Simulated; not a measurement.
**Random cubic perovskite-type alloy of BaTiO3 and PbTiO3 (40 atoms): a single point**

What does DFT give for random cubic perovskite-type alloy of BaTiO3 and PbTiO3 (40 atoms) as built?

Program: an electronic-structure code. Level of theory: Kohn-Sham DFT, PBE, PAW (set soft_2), plane waves. Results are calculated unless marked as measured.

## (1) Set-up

The cell holds 40 atoms: 7 Pb, 8 Ti, 24 O and 1 Ba. Its edges and angles: a = 7.948 Å, b = 7.948 Å, c = 7.948 Å, α = 90.0°, β = 90.0°, γ = 90.0°. It derives from BaTiO3 (cubic perovskite-type) and TiPbO3, repeated 2×2×2. Cubic perovskite-type BaTiO3, 2 x 2 x 2 conventional cells, 7 of 8 Ba sites given to Pb at random (x = 0.875), lattice by Vegard's rule (cell 3.974, 3.974, 3.974, 90, 90, 90); not relaxed, displaced by a Gaussian of 0.02 Å.

Limits known from the start: The host structure and its lattice constant were typed by rule, without a check against the phase diagram. Only the Γ point is sampled, in a cell whose shortest periodic width is 8 Å. No spin–orbit coupling is included, so levels derived from the heavy atoms are approximate.

## (2) Plane-wave single point

One self-consistent run at the given positions yields energy and forces.

Contents of input.yaml:

```yaml
crystal:
  lattice:
    - [7.9476, 0.0, 0.0]
    - [0.0, 7.9476, 0.0]
    - [0.0, 0.0, 7.9476]
  atoms:
    - { symbol: Pb, position: [0.99873, 0.99682, 0.00054] }
    - { symbol: Ti, position: [0.25441, 0.25044, 0.25013] }
    - { symbol: O, position: [0.25121, 0.24835, 0.99577] }
    - { symbol: O, position: [0.99791, 0.24692, 0.25148] }
    - { symbol: O, position: [0.25466, 0.00317, 0.25199] }
    - { symbol: Pb, position: [0.99742, 0.00372, 0.50511] }
    - { symbol: Ti, position: [0.24838, 0.25259, 0.74912] }
    - { symbol: O, position: [0.24892, 0.24683, 0.4995] }
    - { symbol: O, position: [0.00015, 0.2497, 0.74519] }
    - { symbol: O, position: [0.25139, 0.99419, 0.74752] }
    - { symbol: Pb, position: [0.00144, 0.49778, 0.00076] }
    - { symbol: Ti, position: [0.24918, 0.74654, 0.25305] }
    - { symbol: O, position: [0.24998, 0.7457, 0.99593] }
    - { symbol: O, position: [0.99891, 0.75203, 0.24802] }
    - { symbol: O, position: [0.25047, 0.50287, 0.25036] }
    - { symbol: Pb, position: [0.9964, 0.49701, 0.50006] }
    - { symbol: Ti, position: [0.24536, 0.74802, 0.74625] }
    - { symbol: O, position: [0.25157, 0.74867, 0.50006] }
    - { symbol: O, position: [0.00024, 0.74922, 0.74927] }
    - { symbol: O, position: [0.24589, 0.49635, 0.75105] }
    - { symbol: Pb, position: [0.50297, 0.99983, 0.99941] }
    - { symbol: Ti, position: [0.75592, 0.24712, 0.24722] }
    - { symbol: O, position: [0.75201, 0.2496, 0.00503] }
    - { symbol: O, position: [0.50353, 0.25012, 0.24751] }
    - { symbol: O, position: [0.75267, 0.99833, 0.2532] }
    - { symbol: Pb, position: [0.4996, 0.00318, 0.49728] }
    - { symbol: Ti, position: [0.75239, 0.24694, 0.75167] }
    - { symbol: O, position: [0.74689, 0.25067, 0.50099] }
    - { symbol: O, position: [0.49779, 0.24923, 0.74434] }
    - { symbol: O, position: [0.75019, 0.99815, 0.75181] }
    - { symbol: Pb, position: [0.49707, 0.49865, 0.99892] }
    - { symbol: Ti, position: [0.75181, 0.74925, 0.25713] }
    - { symbol: O, position: [0.75539, 0.74999, 0.9977] }
    - { symbol: O, position: [0.49822, 0.75153, 0.25027] }
    - { symbol: O, position: [0.75068, 0.49847, 0.2478] }
    - { symbol: Ba, position: [0.50037, 0.50062, 0.49755] }
    - { symbol: Ti, position: [0.75053, 0.74718, 0.74817] }
    - { symbol: O, position: [0.75419, 0.74997, 0.50219] }
    - { symbol: O, position: [0.49851, 0.75072, 0.74842] }
    - { symbol: O, position: [0.74918, 0.4996, 0.75455] }
kpoints:
  mp_grid: { grid: [1, 1, 1] }
hamiltonian:
  xc: pbe
scf:
  occupations: { method: fixed }
output:
  forces: true
  stress: true
  populations: true
  dos:
    method: { smearing: { sigma: 0.08 } }
    de: 0.1
    projected: { site_lists: { Ba: [Ba], O: [O], Pb: [Pb], Ti: [Ti] } }
  eigenvalues: true
  write_density: true
  write_potential: true
  volumetric_format: npy
  elf: true
```

On the command line:

```console
dft run input.yaml --threads 4 --pin off --max-ram 8192MiB --backend cpu --events-out ev --progress --plain --runs-dir out
```

Numbers of over 12 decimals in the logs are rounded to 6 here.

The program printed:

```text
Engine: dft, aarch64-unknown-linux-gnu
Pseudopotentials: kind: paw
Pseudopotential: Pb, paw, valence charge 14, recommended cutoff 420 eV (normal), Pb.paw
Pseudopotential: Ti, paw, valence charge 12, recommended cutoff 420 eV (normal), Ti.paw
Pseudopotential: O, paw, valence charge 6, recommended cutoff 420 eV (normal), O.paw
Pseudopotential: Ba, paw, valence charge 10, recommended cutoff 420 eV (normal), Ba.paw
Functional definition: PBE
  parameter kappa = 0.804
  parameter beta = 0.066725
  exchange = pbe_x(kappa = kappa, mu = beta*pi^2/3)
  correlation = pbe_c(beta = beta)
Crystal: 40 atoms, lattice volume = 502.005 Å³
Basis set: ecut = 420 eV, 9795 PW (Γ), exchange–correlation on 108×108×108 points (8 copies of the dense FFT grid, shifted against one another)
Bands: 214, of which v1, the nominal top of the filled ones, is band 174 counted from 1 (173 counted from 0)
Symmetry: 1 space group operations
Space group: P1 (ITA 1), of the structure as read, at distance tolerance 7.9e-5 Å
k-points: 1
Non-local potential: Pb, projectors of the file, l = 0: 2, l = 1: 2, l = 2: 2, l = 3: 2
Non-local potential: Ti, projectors of the file, l = 0: 3, l = 1: 2, l = 2: 3, l = 3: 1
Non-local potential: O, projectors of the file, l = 0: 2, l = 1: 2, l = 2: 1
Non-local potential: Ba, projectors of the file, l = 0: 3, l = 1: 2, l = 2: 2, l = 3: 2
PAW form: soft (Blöchl's): semilocal exchange-correlation on the pseudo side does not see the compensation charge
PAW one-centre angular grid: Pb, 590 points (default); XC on 64 Gauss nodes
PAW one-centre angular grid: Ti, 590 points (default); XC on 64 Gauss nodes
PAW one-centre angular grid: O, 110 points (default); XC on 64 Gauss nodes
PAW one-centre angular grid: Ba, 194 points (default); XC on 64 Gauss nodes
Initial density: superposition of atomic densities (neutral atoms: chi_scale 0, normalization atom), corrected by the library's trained network
Initial wavefunctions: pseudopotential atomic-orbital guess
Functional: x = pbe(κ = 0.804, μ = 0.219515), c = pbe(β = 0.066725)
SCF iter   1: F=—  HF=-122939.979718 eV  |F-HF|=—  |Δ(HF+E_count)|=         —  Δρ=1.62e-2  dr2=1.48e0  ethr=1.77e-3  ⟨swp⟩=4.0  Hψ=742  notcnv=0  defer=34
preconditioner: auto → Resta (q_TF=auto, 2.567 Å⁻¹)  ε∞=6.3  [insulator: Δε(μ)=1.571 eV  Ē_g=12.093 eV  n_scr=146 (ndim 8)  ℏωp=27.9 eV  f_vac=0.000  ε∞_Penn≈6.3]
SCF iter   2: F=—  HF=-122939.733876 eV  |F-HF|=—  |Δ(HF+E_count)|=   2.46e-1  Δρ=8.38e-3  dr2=2.33e-1  ethr=4.25e-4  ⟨swp⟩=2.0  Hψ=322  notcnv=0  defer=34
SCF iter   3: F=—  HF=-122939.688834 eV  |F-HF|=—  |Δ(HF+E_count)|=   4.50e-2  Δρ=2.51e-3  dr2=1.61e-2  ethr=6.71e-5  ⟨swp⟩=2.0  Hψ=264  notcnv=0  defer=34
SCF iter   4: F=—  HF=-122939.685774 eV  |F-HF|=—  |Δ(HF+E_count)|=   3.06e-3  Δρ=7.22e-4  dr2=3.01e-3  ethr=4.61e-6  ⟨swp⟩=2.0  Hψ=354  notcnv=0  defer=38
SCF iter   5: F=—  HF=-122939.685365 eV  |F-HF|=—  |Δ(HF+E_count)|=   4.08e-4  Δρ=2.50e-4  dr2=4.61e-4  ethr=8.65e-7  ⟨swp⟩=2.0  Hψ=356  notcnv=0  defer=38
SCF iter   6: F=—  HF=-122939.685299 eV  |F-HF|=—  |Δ(HF+E_count)|=   6.67e-5  Δρ=1.14e-4  dr2=9.55e-5  ethr=1.32e-7  ⟨swp⟩=2.0  Hψ=262  notcnv=0  defer=37
SCF iter   7: F=—  HF=-122939.680681 eV  |F-HF|=—  |Δ(HF+E_count)|=   4.62e-3  Δρ=7.73e-5  dr2=2.90e-5  ethr=2.75e-8  ⟨swp⟩=2.0  Hψ=388  notcnv=0  defer=34
SCF iter   8: F=—  HF=-122939.680676 eV  |F-HF|=—  |Δ(HF+E_count)|=   5.01e-6  Δρ=2.74e-5  dr2=3.61e-6  ethr=8.34e-9  ⟨swp⟩=2.0  Hψ=341  notcnv=0  defer=34
SCF iter   9: F=—  HF=-122939.680676 eV  |F-HF|=—  |Δ(HF+E_count)|=   3.97e-7  Δρ=9.54e-6  dr2=4.17e-7  ethr=1.04e-9  ⟨swp⟩=2.0  Hψ=353  notcnv=0  defer=34
SCF iter  10: F=-122939.680676 eV  HF=-122939.680676 eV  |F-HF|=4.44e-8  |Δ(HF+E_count)|=   9.52e-9  Δρ=3.63e-6  dr2=7.06e-8  ethr=2.87e-11  ⟨swp⟩=16.0  Hψ=1818  notcnv=0
SCF 1 converged in 10 iterations: F = -122939.680676 eV  dr2 = 7.06e-8
  greatest PAW one-centre occupation: 0.999 electrons in one spin orbital (limit 2), on the Ti atom at site 16 (counted from 0), in its partial waves of l = 0
SCF converged after 10 iterations
Free energy (F): -122939.680676 eV
Harris-Foulkes:  -122939.680676 eV  (|F-HF|=4.44e-8)
Internal energy: -122939.680676 eV  (E = F + TS)
E sigma→0 (E₀):  -122939.680676 eV
Fermi energy:    10.593686 eV
--- Per-component energies (eV) ---
  E_band       = -1318.977818
  E_kinetic    = 8553.387692
  E_local      = -20337.427573  (includes V_loc(G=0)·N_el)
  E_nonlocal   = 3674.421914
  E_hartree    = 7810.829260
  E_xc         = -4288.320666
  E_vxc        = -4327.617743  (∫ρ·V_xc dr)
  E_paw        = -90179.701507  (= ΣΔE_a)
  E_vpaw       = -4503.467277  (= ΣTr[D̂ρ^β])
  E_aug_tail   = 0.060339  (compensation charges beyond the density's cutoff)
  E_ewald      = -28172.930134
  E_smearing   = -0.000000  (= −TS)
  E_closure    = 0.000000  (closes the sum)
  Σ components = -122939.680676   (vs F -122939.680676, Δ=0.00e0)
--- Forces (eV/Å), atoms counted from 1 ---
  atom   1  Pb     0.13490616    -0.32795146     0.04268312
  atom   2  Ti     0.38782919    -1.00102458    -0.07933829
  atom   3  O     -0.22786031    -0.05354661     0.29536397
  atom   4  O      0.14146189     0.19277332     0.01027666
  atom   5  O     -0.16907580     0.30120074    -0.14835951
  atom   6  Pb     0.19427259     0.01609782    -0.08507732
  atom   7  Ti     0.47250102    -0.14487932     0.60006831
  atom   8  O     -0.09255152     0.07074699    -0.49399613
  atom   9  O     -0.46009771    -0.09769209    -0.14868944
  atom  10  O     -0.18139805     0.09843564     0.04810555
  atom  11  Pb    -0.13416181     0.32598853    -0.00446481
  atom  12  Ti    -0.14011913     0.31644194    -0.16321999
  atom  13  O      0.05181852    -0.01877671     0.44706514
  atom  14  O      0.15418520     0.12918117    -0.14502752
[...]
atom  39  O      0.51666525    -0.15546486    -0.07118112
  atom  40  O      0.01219031    -0.18588145    -0.02459044
  max |Σ_I F_I| component: 1.14e-4 eV/Å
--- Stress (GPa, compression-positive) ---
        2.355242       0.017782       0.008031
        0.017782       2.432614      -0.017105
        0.008031      -0.017105       2.512380
  P = ⅓ Tr σ = 2.4334 GPa (24.334 kbar)
--- Band table (eV) ---
  k-point 0: bands = ["-46.9106", "-46.9050", "-46.8451", "-46.8329", [... 198 levels ...], "13.9491", "14.1352", "14.1447", "14.1573", "14.7688", "14.8718", "14.9017", "15.4162", "15.4676", "15.4772", "15.5172", "15.5611"]
--- Löwdin populations: 40 sites ---
  site symbol       q [e]
     0     Pb     12.9941
     1     Ti     10.6227
     2      O      6.7424
[...]
39      O      6.7727
  spilling = 0.004359 (of n_electrons = 348.000000)
```

Run time: 5.4 s. Hardware: 4 threads of Arm Neoverse V2, shared host; peak memory 0.69 GiB.

Read from the output:

| Item | Value |
| --- | --- |
| free energy | -122939.6807 eV |
| free energy per atom | -3073.4920 eV/atom |
| SCF cycles | 10 |
| pressure | 2.433 GPa |
| r.m.s. force component | 0.3099 eV/Å |
| longest force | 1.271 eV/Å |
| Fermi energy | 10.59 eV |
| gap (highest filled to lowest empty level) | 1.231 eV |
| spilling of the projection | 0.004359 |

Length of the force by element:

```tsv
element	coordination	atoms	mean length of the force (eV/Å)	spread	least	most
Ba	all	1	0.308	0	0.308	0.308
O	all	24	0.397	0.186	0.149	0.899
Pb	all	7	0.287	0.0952	0.106	0.409
Ti	all	8	0.815	0.330	0.383	1.27
```

Löwdin charges by element (they lack the spilled electrons, 0.038 e an atom on average):

```tsv
element	coordination	atoms	mean charge (e)	spread	least	most
Ba	all	1	1.73	0	1.73	1.73
O	all	24	-0.757	0.02	-0.791	-0.727
Pb	all	7	0.999	0.0084	0.987	1.01
Ti	all	8	1.37	0.0049	1.36	1.38
```

States in the cell by windows of 1 eV, zero at the Fermi level; the larger projections on atomic orbitals stand beside the total:

```tsv
from (eV)	to (eV)	total	O p	Ti d	O s	Pb d
-18	-17	14.1	0.0	0.7	9.8	0.9
-17	-16	34.1	0.1	1.3	27.5	3.4
-16	-15	69.8	0.2	0.2	3.8	65.5
-15	-11	0.0	0.0	0.0	0.0	0.0
-11	-10	6.0	0.3	0.1	0.2	0.0
-10	-8	0.0	0.0	0.0	0.0	0.0
-8	-7	10.0	2.5	0.7	0.3	0.0
-7	-6	2.7	0.3	0.0	0.2	0.0
-6	-5	7.6	3.7	1.2	0.1	0.0
-5	-4	23.7	15.3	6.6	0.0	0.0
-4	-3	26.2	19.3	3.0	0.2	0.0
-3	-2	35.8	29.4	3.4	0.2	0.1
-2	-1	23.5	20.6	0.8	0.0	0.0
-1	0	27.9	26.0	0.1	0.0	0.0
0	1	0.6	0.5	0.0	0.0	0.0
1	2	12.0	0.1	11.9	0.0	0.0
2	3	27.5	5.6	16.9	0.8	0.0
3	4	24.5	2.8	17.9	1.4	0.0
```

The curve was stored every 0.10 eV, coarse against its broadening of 0.08 eV, so these counts are rough.

With fixed occupations the program's Fermi level is the highest filled level; weight inside the gap is the broadening of levels at its edges.

Between -26 and -18 eV lie 2 more states.

The stored curve holds about 284 of the 348 electrons; the rest, give or take the few that broadening carries across the Fermi level, lie in deeper levels below its range.

The levels nearest the highest filled one (over half full), pooled over k-points and spins:

```tsv
level less the highest filled one (eV)	occupation
-0.328	2
-0.305	2
-0.285	2
-0.254	2
-0.0264	2
0	2
1.23	0
1.24	0
1.25	0
1.27	0
1.29	0
1.31	0
```

ELF in the ac plane at fractional y = 0.496, with atoms of Pb and O and Ba within 0.2 Å of it. It is the smooth field of the valence electrons, not physical close to the nuclei.

Ten even steps from '0' (0.01) to '9' (0.85), each cell a mean:
```
0243100243002430001441
3442111134334411111244
4421465213443214663134
2115899621221158997311
0038968951000279679510
0038847951000388579610
1026989830110169998301
3212687413675225774123
4431132148999721221244
1342000289658950001442
0143100498104971002430
0243000399316971002430
3441011169989830111344
4421465226998413652134
2114899721342148997212
0027978951000279789510
0038857961000388469610
1016989840010169898411
3312687412332126875123
4431132124444311321244
1343000144213420001342
0143100243001431002430
```
Columns run along a (7.9 Å), rows up along c (7.9 Å). Atoms in or near the plane, at fractional coordinates: Pb at (0.00, 0.00), O at (0.25, 0.25), Pb at (0.00, 0.50), O at (0.25, 0.75), Pb at (0.50, 0.00), O at (0.75, 0.25), Ba at (0.50, 0.50), O at (0.75, 0.75).

Valence density in the ac plane at fractional y = 0.496, with atoms of Pb and O and Ba within 0.2 Å of it. It is the smooth field of the valence electrons, not physical close to the nuclei.

Ten even steps from '0' (0.04 × 1e0 e/Å³) to '9' (8.92 × 1e0 e/Å³), each cell a mean:
```
7410000002674100000026
3100000001231000000012
0000000000000000000000
0000121000000001210000
0000364100000003651000
0000375100000003751000
0000132000000001320000
0000000000000000000000
1100000000110000000001
5300000001111000000024
9510000001001100000038
7410000001101100000026
3100000001111000000012
0000000000000000000000
0000011000000000110000
0000264100000002541000
0000376100000003762000
0000132000000001331000
0000000000000000000000
1100000000111000000001
5310000001453000000014
9510000003895100000037
```
Columns run along a (7.9 Å), rows up along c (7.9 Å). Atoms in or near the plane, at fractional coordinates: Pb at (0.00, 0.00), O at (0.25, 0.25), Pb at (0.00, 0.50), O at (0.25, 0.75), Pb at (0.50, 0.00), O at (0.75, 0.25), Ba at (0.50, 0.50), O at (0.75, 0.75).

Mean Löwdin charges: Ba +1.73, O -0.76, Pb +1.00, Ti +1.37 e (they miss 0.44 % of the electrons, so they add up to more than the cell's charge). The largest share in the top eV of filled states is O p (94 % of the projected weight), and in the lowest eV of empty states Ti d (99 % of the projected weight).

## (3) Structure statistics

Bonds and neighbours are counted at the geometry of the runs.

Density 7.79 g/cm³, 12.55 Å³ an atom.

g(r), total and by pair (bins of 0.2 Å):

```tsv
r (Å)	total	O-O	O-Ti	O-Pb	O-Ba	Ti-Ti	Ti-Pb
1.90	2.07	0.00	8.60	0.00	0.00	0.00	0.00
2.10	0.97	0.00	4.04	0.00	0.00	0.00	0.00
2.30	0.00	0.00	0.00	0.00	0.00	0.00	0.00
2.50	0.00	0.00	0.00	0.00	0.00	0.00	0.00
2.70	2.33	3.24	0.00	4.79	5.40	0.00	0.00
2.90	3.73	5.20	0.00	7.85	7.25	0.00	0.00
3.10	0.00	0.00	0.00	0.00	0.00	0.00	0.00
3.30	0.11	0.00	0.00	0.00	0.00	0.00	1.25
3.50	1.24	0.00	0.00	0.00	0.00	0.00	15.64
3.70	0.00	0.00	0.00	0.00	0.00	0.00	0.00
3.90	1.54	2.69	0.00	0.00	0.00	6.80	0.00
4.10	0.35	0.47	0.00	0.00	0.00	2.69	0.00
4.30	0.14	0.00	0.60	0.00	0.00	0.00	0.00
4.50	2.28	0.00	9.51	0.00	0.00	0.00	0.00
4.70	0.01	0.03	0.00	0.00	0.00	0.00	0.00
4.90	4.03	5.59	0.00	8.43	8.44	0.00	0.00
5.10	0.00	0.00	0.00	0.00	0.00	0.00	0.00
5.30	0.00	0.00	0.00	0.00	0.00	0.00	0.00
5.50	0.49	0.85	0.00	0.00	0.00	3.02	0.00
5.70	1.41	2.31	0.00	0.00	0.00	6.44	0.00
5.90	1.52	0.00	6.35	0.00	0.00	0.00	0.00
6.10	0.17	0.00	0.69	0.00	0.00	0.00	0.00
6.30	2.43	3.37	0.00	5.07	5.06	0.00	0.00
6.50	0.69	0.00	0.00	0.00	0.00	0.00	8.54
6.70	0.42	0.00	0.00	0.00	0.00	0.00	5.30
6.90	0.84	1.40	0.00	0.00	0.00	4.22	0.00
7.10	0.84	0.00	3.51	0.00	0.00	0.00	0.00
7.30	0.46	0.50	0.38	0.79	0.77	0.00	0.00
```

The surroundings of Ti17, which bears the longest force, nearest first, numbered as they follow in the input and with coordinates relative to it.

```tsv
atom	x	y	z	distance (Å)	Löwdin charge (e)	Fx	Fy	Fz (eV/Å)
Ti17	0.00	0.00	0.00	0.00	1.37	-0.06	1.01	0.76
O19	-1.95	0.01	0.02	1.95	-0.73	-0.01	-0.01	-0.15
O10	0.05	1.96	0.01	1.96	-0.75	-0.18	0.10	0.05
O18	0.05	0.01	-1.96	1.96	-0.76	0.00	-0.21	-0.57
O13	0.04	-0.02	1.98	1.98	-0.76	0.05	-0.02	0.45
O20	0.00	-2.00	0.04	2.00	-0.76	0.11	-0.28	-0.16
O39	2.01	0.02	0.02	2.01	-0.79	0.52	-0.16	-0.07
Pb6	-1.97	2.03	-1.92	3.42	0.99	0.19	0.02	-0.09
```

## (4) What came out

```yaml
free_energy_per_atom: -3073.4920 eV/atom
density: 7.789 g/cm³
pressure: 2.433 GPa
r_m_s_force_component: 0.3099 eV/Å
spacing_of_highest_filled_and_lowest_empty_level: 1.231 eV
wall_time_of_the_1_dft_run: 5.4 s
```

In words: Between filled and empty levels lie 1.23 eV at Γ alone; the mesh holds the band edges only if they fold onto it, so the gap at this level can be narrower or closed.

Caveats: The geometry was built by rule, was displaced at random and isn't relaxed at this level: its force components are 0.31 eV/Å r.m.s. The pressure of 2.4 GPa belongs to a cell and atoms that aren't relaxed at this level.

[Logs are printed without paths, hosts, clocks, repeated set-up lines and the standing remarks that a program may print on its own settings, such as how far it seeks lower states.]

[Hosts, paths, dates, database ids (printed as entryN), source tags and the programs' standing remarks are cut or masked in the printed files.]
